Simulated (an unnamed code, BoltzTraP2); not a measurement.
# Carriers in CsNaI2 (invented, CuAu-ordered zincblende type), part 2 of 5

Wanted: the gap, valleys, effective masses and constant-relaxation-time transport of CsNaI2 (invented, CuAu-ordered zincblende type).

unnamed code; DFT PBE, scalar-relativistic, plane waves, PAW.

So far, gap on the ground-state mesh (eV): step 2 (a first look on a coarse mesh) 3.36; step 3 (relaxing cell and atoms, k-mesh 4×4×4) 3.38.

## Step 4: Relaxing the structure

Gaps and masses hang on the geometry, which is therefore relaxed at this level first.

input.yaml reads:

```yaml
crystal:
  lattice:
    - [5.55865424, 0.0, 0.0]
    - [0.0, 5.55865424, 0.0]
    - [0.0, 0.0, 8.0145982296]
  atoms:
    - { symbol: Na, position: [0.0, 0.0, 0.0] }
    - { symbol: Cs, position: [0.5, 0.5, 0.5] }
    - { symbol: I, position: [0.0, 0.5, 0.1870853864] }
    - { symbol: I, position: [0.5, 0.0, 0.8129146136] }
kpoints:
  mp_grid: { grid: [4, 4, 4] }
hamiltonian:
  xc: pbe
scf:
  occupations: { method: gaussian, width: 0.02 }
output:
  forces: true
  stress: true
  eigenvalues: true
  write_density: true
  write_potential: true
  elf: true
  volumetric_format: npy
relax:
  adjacent_minimum: "off"
  f_tol: 0.005
  max_steps: 80
  cell: { stress_tol: 0.05 }
```

Command:

```
$ dft run input.yaml --threads 2 --pin off --max-ram 5120MiB --backend cpu --events-out ev --progress --plain --runs-dir out
```

Numbers of over 12 decimals in the logs are rounded to 6 here.

The log of the run:

```text
[...]
Crystal: 4 atoms, lattice volume = 247.640 Å³
Basis set: ecut = 420 eV, 4855 PW (Γ), exchange–correlation on 80×80×108 points (8 copies of the dense FFT grid, shifted against one another)
Bands: 32, of which v1, the nominal top of the filled ones, is band 26 counted from 1 (25 counted from 0)
Symmetry: 8 space group operations
[...]
k-points: 18 of 64 (time reversal used)
[...]
SCF iter   1: F=—  HF=-22188.338037 eV  |F-HF|=—  |Δ(HF+E_count)|=         —  Δρ=3.21e-4  dr2=2.90e-4  ethr=1.77e-3  ⟨swp⟩=12.9  Hψ=3224  notcnv=0
[...]
SCF iter   6: F=-22188.338956 eV  HF=-22188.338956 eV  |F-HF|=5.28e-10  |Δ(HF+E_count)|=   1.98e-7  Δρ=1.89e-6  dr2=9.87e-9  ethr=1.92e-10  ⟨swp⟩=16.2  Hψ=4526  notcnv=0
SCF 1 converged in 6 iterations: F = -22188.338956 eV  dr2 = 9.87e-9
[...]
relax step   1: F+E_penalty+E_count = -22188.33895569 eV  Δ(F+E_penalty+E_count) = +0.000e0 eV  max|allowed force component| = 6.029e-3 eV/Å  Δτ_max = 0.0000 Å  P = -0.019 GPa  Ω = 247.640 Å³  (6 SCF iters, dr2 threshold 1.00e-7 eV, accepted)
Crystal: 4 atoms, lattice volume = 247.449 Å³
Basis set: ecut = 420 eV, 4839 PW (Γ), exchange–correlation on 80×80×108 points (8 copies of the dense FFT grid, shifted against one another)
[...]
SCF iter   5: F=-22188.339015 eV  HF=-22188.339015 eV  |F-HF|=2.55e-10  |Δ(HF+E_count)|=   6.14e-9  Δρ=4.10e-7  dr2=5.36e-10  ethr=4.37e-12  ⟨swp⟩=8.7  Hψ=3152  notcnv=0
SCF 2 converged in 5 iterations: F = -22188.339015 eV  dr2 = 5.36e-10
relax step   2: F+E_penalty+E_count = -22188.33901483 eV  Δ(F+E_penalty+E_count) = -5.914e-5 eV  max|allowed force component| = 2.656e-3 eV/Å  Δτ_max = 0.0012 Å  P = -0.012 GPa  Ω = 247.449 Å³  energy of the carried Pulay correction = +6.636e-6 eV  (5 SCF iters, dr2 threshold 2.27e-9 eV, accepted)
Crystal: 4 atoms, lattice volume = 246.980 Å³
[...]
SCF iter   7: F=-22188.339105 eV  HF=-22188.339105 eV  |F-HF|=7.28e-12  |Δ(HF+E_count)|=  1.46e-11  Δρ=5.59e-8  dr2=1.03e-11  ethr=1.00e-12  ⟨swp⟩=6.8  Hψ=2826  notcnv=0
the search or the solves at the SCF's close seem to have found levels that the self-consistency loop had missed (the run counts 1). By its estimate they hold under 1e-12 electrons; where the run keeps them, the occupations were computed again with them
SCF 3 converged in 7 iterations: F = -22188.339105 eV  dr2 = 1.03e-11
relax step   3: F+E_penalty+E_count = -22188.33910535 eV  Δ(F+E_penalty+E_count) = -9.052e-5 eV  max|allowed force component| = 3.484e-3 eV/Å  Δτ_max = 0.0012 Å  P = +0.004 GPa  Ω = 246.980 Å³  energy of the carried Pulay correction = +2.291e-5 eV  (7 SCF iters, accepted)
[...]
SCF iter   1: F=—  HF=-22188.339089 eV  |F-HF|=—  |Δ(HF+E_count)|=         —  Δρ=1.79e-6  dr2=1.73e-9  ethr=5.12e-8  ⟨swp⟩=4.4  Hψ=5016  notcnv=0
eigensolver tolerance schedule: the retry pair's looser diagonalisation over-reported the residual by 15399.68 of it (diagonalisation noise at 0.34 of the residual, at the tolerance the schedule requests for it); recorded, not acted on — ethr = c·dr2/N_el stays at c = 1.0e-1
[...]
SCF iter   2: F=—  HF=-22188.339082 eV  |F-HF|=—  |Δ(HF+E_count)|=   6.99e-6  Δρ=7.67e-7  dr2=3.16e-10  ethr=3.32e-12  ⟨swp⟩=3.3  Hψ=1434  notcnv=0
[...]
SCF iter   4: F=-22188.339082 eV  HF=-22188.339082 eV  |F-HF|=1.09e-11  |Δ(HF+E_count)|=  9.46e-11  Δρ=2.57e-8  dr2=6.29e-13  ethr=1.00e-12  ⟨swp⟩=8.9  Hψ=3003  notcnv=0
SCF 4 converged in 4 iterations: F = -22188.339082 eV  dr2 = 6.29e-13
relax step   4: F+E_penalty+E_count = -22188.33908243 eV  Δ(F+E_penalty+E_count) = +2.292e-5 eV  max|allowed force component| = 3.483e-3 eV/Å  Δτ_max = 0.0000 Å  P = +0.004 GPa  Ω = 246.980 Å³  stress off target by 9.66e-3 GPa  SCF on the basis re-selected at this cell (its energy is not comparable with the rows above)  (4 SCF iters)
basis re-selected at this cell: Δ(F+E_penalty+E_count) = +2.292e-5 eV, ΔP = +0.000 GPa vs the last step (what re-selecting the basis moved, of the pressure what is left beyond the Pulay correction that the steps carried, after the strain that the cell walked since its last selection, with what the two solves' SCF thresholds leave and, on support functions, any second-order correction that the steps lacked; it is no m [...]
WARN: The input density's exchange-correlation potential varies sharply where the density is thin. Do not read a vacuum level from v_tot or v_xc, or from such a field of the output density. On a cell that repeats whose density bears no net charge and no dipole along the vacuum's axis use v_es (v_loc + v_h of the components); under efield.dipole_correction with no amplitude use v_es + v_field, which holds any external [...]
SCF converged after 4 iterations
Free energy (F): -22188.339082 eV
[...]
Internal energy: -22188.339082 eV  (E = F + TS)
E sigma→0 (E₀):  -22188.339082 eV
Fermi energy:    2.103197 eV
[...]
--- Forces (eV/Å), atoms counted from 1 ---
  atom   1  Na     0.00000000    -0.00000000     0.00000000
  atom   2  Cs     0.00000000    -0.00000000     0.00000000
  atom   3  I     -0.00000000     0.00000000    -0.00348349
  atom   4  I     -0.00000000     0.00000000     0.00348349
  max |Σ_I F_I| component: 6.69e-17 eV/Å
--- Stress (GPa, compression-positive) ---
        0.009664       0.000000       0.000000
        0.000000       0.009664       0.000000
        0.000000       0.000000      -0.006072
  P = ⅓ Tr σ = 0.0044 GPa (0.044 kbar)
--- Band table (eV; the first three rows and the last of 18) ---
  k-point 0: bands = [... 22 lower, -0.1273, 0.1575, 0.2332, 0.2332, 3.7937, 5.0993, 5.9025, 6.6390, ... 2 higher]
  k-point 1: bands = [... 22 lower, -0.1572, 0.0629, 0.2664, 0.2664, 4.1031, 5.2108, 5.8543, 6.4517, ... 2 higher]
  k-point 2: bands = [... 22 lower, -0.1831, -0.0548, 0.2955, 0.2955, 4.8092, 4.8546, 5.8327, 6.2444, ... 2 higher]
  k-point 17: bands = [... 22 lower, -0.0569, 0.0270, 0.0270, 0.1181, 5.5362, 5.5778, 5.5778, 7.1688, ... 2 higher]
--- Relaxed structure (3 steps of the walk, 3 accepted, 1 SCFs on fresh bases) ---
[...]
cell:  # Å, volume = 246.9797 Å³
    - [5.560725, 0.0, 0]
    - [0.0, 5.560725, 0.0]
    - [0, 0.0, 7.987270]
  atoms:
    - { symbol: Na, position: [0, 0.0, 0] }
    - { symbol: Cs, position: [0.500000, 0.500000, 0.500000] }
    - { symbol: I, position: [0, 0.500000, 0.187379] }
    - { symbol: I, position: [0.500000, 0.0, 0.812621] }
```

Elapsed: 25 s, on 2 threads of Arm Neoverse V2, shared host; peak memory 0.51 GiB; 49 s of CPU time.

The steps of the relaxation:

```
step  energy less that of the first step (eV)  largest force component (eV/Å)  pressure (GPa)  volume (Å³)
   1                                   0.0000                          0.0060           -0.02       247.64
   2                                  -0.0001                          0.0027           -0.01       247.45
   3                                  -0.0001                          0.0035            0.00       246.98
  4*                                  -0.0001                          0.0035            0.00       246.98
```

Relaxation steps marked * repeat the geometry before them on a plane-wave basis chosen anew for their cell, so energy and pressure can jump there.

Forces are held to the 8 operations that the run works with; a distortion that breaks them can't arise in this run.

```
conventional cell, symmetrised  before  after  change
                         a (Å)   5.559  5.561  +0.0 %
                         b (Å)   5.559  5.561  +0.0 %
                         c (Å)   8.015  7.987  -0.3 %
              volume (Å³/atom)   61.91  61.74  -0.3 %
```

Numbers from this step:

```
free energy                         : -22188.3391 eV
pressure                            : 0.004419 GPa
energy per atom                     : -5547.0848 eV
volume per atom                     : 61.74 Å³
gap on the ground-state mesh        : 3.381 eV
direct gap on the ground-state mesh : 3.561 eV
```

Valence density in the ac plane at fractional y = 0.000, with atoms of Na and I within 0.2 Å of it. It is the smooth field of the valence electrons, not physical close to the nuclei.

Ten steps, logarithmic in the rise over the least value, from '0' (0 e/Å³) to '9' (17 e/Å³), each cell a mean:
```
962011222110148
421012344321014
000123687531000
000124899631000
000124798531000
000013465321000
000011233210000
000000111100000
000000000000000
000000000000000
000000000000000
000000000000000
000000000000000
000000000000000
000000000000000
000000000000000
000000000000000
000000000000000
210000000000001
751000000000026
972000011000159
```
Columns run along a (5.6 Å), rows up along c (8.0 Å). Atoms in or near the plane, at fractional coordinates: Na at (0.00, 0.00), I at (0.50, 0.81).

Electrostatic potential energy in the ac plane at fractional y = 0.000, with atoms of Na and I within 0.2 Å of it. With pseudopotentials it is smooth inside the atoms' cores, unlike the true potential.

Values in eV, 21 rows by 15 columns, each cell a mean:
```
-19 -17  -4   2   4   3   1  -2  -1   2   4   3   0 -11 -19
-13  -6   0   3   3  -4 -13 -16 -15  -9   0   3   2  -2 -10
  0   1   3   4   0 -13 -12  -1  -5 -15  -7   2   4   2   0
  3   4   4   4  -2 -15  -2   6   6 -12 -10   2   4   4   4
  5   5   5   5  -1 -14  -8   4   1 -14  -8   3   5   5   5
  6   6   6   5   2  -7 -15 -13 -14 -13  -2   4   6   6   6
  6   6   6   6   5   2  -4  -8  -6  -1   4   6   6   6   6
  6   6   6   6   6   5   4   3   4   5   6   6   6   6   6
  6   6   6   6   6   6   6   5   6   6   6   6   6   6   6
  6   6   6   6   6   6   6   5   6   6   6   6   6   6   6
  6   6   6   6   5   5   5   5   5   5   5   5   6   6   6
  6   6   6   5   5   5   5   5   5   5   5   5   6   6   6
  6   6   6   6   5   5   5   5   5   5   5   5   6   6   6
  6   6   6   6   5   5   5   5   5   5   5   6   6   6   6
  6   6   6   6   6   5   5   5   5   5   5   6   6   6   6
  5   5   5   6   6   6   6   6   6   6   6   6   5   5   5
  4   4   5   5   5   6   6   6   6   6   6   5   5   5   4
  2   3   4   5   5   6   6   6   6   6   6   5   4   3   2
 -5  -2   1   4   5   6   6   6   6   6   5   4   3   0  -4
-19 -13  -2   3   5   6   6   6   6   6   5   4   1  -6 -17
-19 -19  -6   2   4   5   5   5   5   5   5   3   0 -14 -19
```
Columns run along a (5.6 Å; values clipped at the 3rd and 97th percentile), rows up along c (8.0 Å). Atoms in or near the plane, at fractional coordinates: Na at (0.00, 0.00), I at (0.50, 0.81).

ELF in the ac plane at fractional y = 0.000, with atoms of Na and I within 0.2 Å of it. It is the smooth field of the valence electrons, not physical close to the nuclei.

Values, 21 rows by 15 columns, each cell a mean:
```
0.44 0.58 0.21 0.09 0.55 0.78 0.78 0.75 0.76 0.79 0.73 0.31 0.06 0.43 0.54
0.53 0.32 0.06 0.31 0.75 0.76 0.66 0.61 0.63 0.70 0.79 0.60 0.11 0.13 0.46
0.09 0.03 0.14 0.61 0.78 0.67 0.49 0.30 0.37 0.58 0.73 0.76 0.38 0.04 0.06
0.01 0.05 0.38 0.72 0.75 0.61 0.33 0.36 0.24 0.49 0.68 0.77 0.61 0.19 0.02
0.01 0.12 0.47 0.71 0.75 0.63 0.42 0.26 0.29 0.54 0.69 0.76 0.63 0.30 0.04
0.01 0.10 0.41 0.65 0.75 0.70 0.61 0.52 0.55 0.65 0.74 0.72 0.56 0.26 0.03
0.01 0.07 0.31 0.55 0.70 0.76 0.73 0.71 0.72 0.75 0.75 0.64 0.45 0.18 0.02
0.00 0.04 0.19 0.40 0.58 0.70 0.76 0.77 0.77 0.73 0.65 0.51 0.31 0.10 0.01
0.00 0.01 0.08 0.21 0.37 0.49 0.58 0.62 0.60 0.55 0.44 0.30 0.15 0.04 0.00
0.00 0.00 0.02 0.06 0.12 0.19 0.25 0.28 0.27 0.23 0.16 0.09 0.03 0.01 0.00
0.00 0.00 0.00 0.01 0.02 0.03 0.04 0.05 0.04 0.04 0.02 0.01 0.00 0.00 0.00
0.00 0.00 0.00 0.00 0.00 0.00 0.01 0.01 0.01 0.00 0.00 0.00 0.00 0.00 0.00
0.00 0.00 0.00 0.00 0.00 0.00 0.00 0.00 0.00 0.00 0.00 0.00 0.00 0.00 0.00
0.00 0.00 0.00 0.00 0.00 0.00 0.00 0.00 0.00 0.00 0.00 0.00 0.00 0.00 0.00
0.01 0.01 0.00 0.00 0.00 0.00 0.00 0.00 0.00 0.00 0.00 0.00 0.00 0.01 0.01
0.01 0.01 0.01 0.00 0.00 0.00 0.00 0.00 0.00 0.00 0.00 0.00 0.01 0.01 0.01
0.01 0.01 0.01 0.01 0.00 0.00 0.00 0.00 0.00 0.00 0.00 0.01 0.01 0.01 0.01
0.02 0.01 0.01 0.01 0.01 0.01 0.02 0.04 0.03 0.02 0.01 0.01 0.01 0.01 0.02
0.31 0.17 0.03 0.01 0.02 0.07 0.15 0.20 0.18 0.11 0.04 0.01 0.01 0.08 0.26
0.58 0.55 0.18 0.02 0.09 0.30 0.45 0.51 0.49 0.39 0.19 0.03 0.05 0.38 0.59
0.27 0.57 0.31 0.03 0.27 0.62 0.71 0.73 0.72 0.68 0.49 0.10 0.09 0.52 0.44
```
Columns run along a (5.6 Å), rows up along c (8.0 Å). Atoms in or near the plane, at fractional coordinates: Na at (0.00, 0.00), I at (0.50, 0.81).

## Step 5: Tight relaxation

The runs that follow take small differences, which need a base closer to rest than an ordinary relaxation gives.

input.yaml reads:

```yaml
crystal:
  lattice:
    - [5.5607250446, 0.0, 0.0]
    - [0.0, 5.5607250446, 0.0]
    - [0.0, 0.0, 7.9872704005]
  atoms:
    - { symbol: Na, position: [0.0, 0.0, 0.0] }
    - { symbol: Cs, position: [0.5, 0.5, 0.5] }
    - { symbol: I, position: [0.0, 0.5, 0.1873791274] }
    - { symbol: I, position: [0.5, 0.0, 0.8126208726] }
kpoints:
  mp_grid: { grid: [4, 4, 4] }
hamiltonian:
  xc: pbe
scf:
  occupations: { method: fixed }
output:
  forces: true
  stress: true
  eigenvalues: true
relax:
  adjacent_minimum: "off"
  f_tol: 0.001
  max_steps: 60
  cell: { stress_tol: 0.01 }
```

The log of the run:

```text
[...]
Crystal: 4 atoms, lattice volume = 246.980 Å³
Basis set: ecut = 420 eV, 4839 PW (Γ), exchange–correlation on 80×80×108 points (8 copies of the dense FFT grid, shifted against one another)
Bands: 32, of which v1, the nominal top of the filled ones, is band 26 counted from 1 (25 counted from 0)
Symmetry: 8 space group operations
[...]
k-points: 18 of 64 (time reversal used)
[...]
--- Relaxed structure (9 steps of the walk, 9 accepted, 1 SCFs on fresh bases) ---
[...]
cell:  # Å, volume = 246.6133 Å³
    - [5.654544, 0, 0]
    - [0, 5.654544, 0.0]
    - [0, 0.0, 7.712964]
  atoms:
    - { symbol: Na, position: [0, 0, 0] }
    - { symbol: Cs, position: [0.5, 0.5, 0.500000] }
    - { symbol: I, position: [0, 0.5, 0.182617] }
    - { symbol: I, position: [0.5, 0, 0.817383] }
[key lines of the parts left out:]
SCF converged after 10 iterations
Free energy (F): -22188.339463 eV
Fermi energy:    0.457758 eV
P = ⅓ Tr σ = -0.0005 GPa (-0.005 kbar)
```

Run time: 61 s. Hardware: 2 threads; peak memory 0.51 GiB.

Relaxation path:

```
step  energy less that of the first step (eV)  largest force component (eV/Å)  pressure (GPa)  volume (Å³)
   1                                   0.0000                          0.0034            0.00       246.98
   2                                   0.0000                          0.0019            0.00       247.02
   3                                  -0.0001                          0.0056           -0.01       247.21
   4                                  -0.0002                          0.0074           -0.01       247.25
   5                                  -0.0003                          0.0073           -0.01       247.20
   6                                  -0.0004                          0.0032           -0.01       246.98
   7                                  -0.0004                          0.0001            0.00       246.77
   8                                  -0.0004                          0.0005            0.00       246.68
   9                                  -0.0004                          0.0004            0.00       246.61
 10*                                  -0.0004                          0.0004            0.00       246.61
```

Relaxation steps marked * repeat the geometry before them on a plane-wave basis chosen anew for their cell, so energy and pressure can jump there.

Forces are held to the 8 operations that the run works with; a distortion that breaks them can't arise in this run.

```
conventional cell, symmetrised  before  after  change
                         a (Å)   5.561  5.655  +1.7 %
                         b (Å)   5.561  5.655  +1.7 %
                         c (Å)   7.987  7.713  -3.4 %
              volume (Å³/atom)   61.74  61.65  -0.1 %
```

The atoms that moved most (Å, as changes of fractional coordinates times the final cell):

```
atom     dx     dy      dz  length
  I4  0.000  0.000   0.037   0.037
  I3  0.000  0.000  -0.037   0.037
```

The relaxed structure:

```xyz
4
Lattice="5.6545 0.0000 0.0000 0.0000 5.6545 0.0000 0.0000 0.0000 7.7130" Properties=species:S:1:pos:R:3 pbc="T T T"
Na    0.0000    0.0000    0.0000
Cs    2.8273    2.8273    3.8565
I     0.0000    2.8273    1.4085
I     2.8273    0.0000    6.3044
```

Numbers from this step:

| Property | Result |
| --- | --- |
| free energy | -22188.3395 eV |
| pressure | -5.19e-4 GPa |
| energy per atom | -5547.0849 eV |
| volume per atom | 61.65 Å³ |
| gap on the ground-state mesh | 3.343 eV |
| direct gap on the ground-state mesh | 3.556 eV |

[end of part 2 of 5]

[Launcher and loader lines and one remark on files are left out of these logs.]

[Logs are printed without paths, hosts, clocks, repeated set-up lines and the standing remarks that a program may print on its own settings, such as how far it seeks lower states.]

[Hosts, paths, dates, database ids (printed as entryN), source tags and the programs' standing remarks are cut or masked in the printed files.]
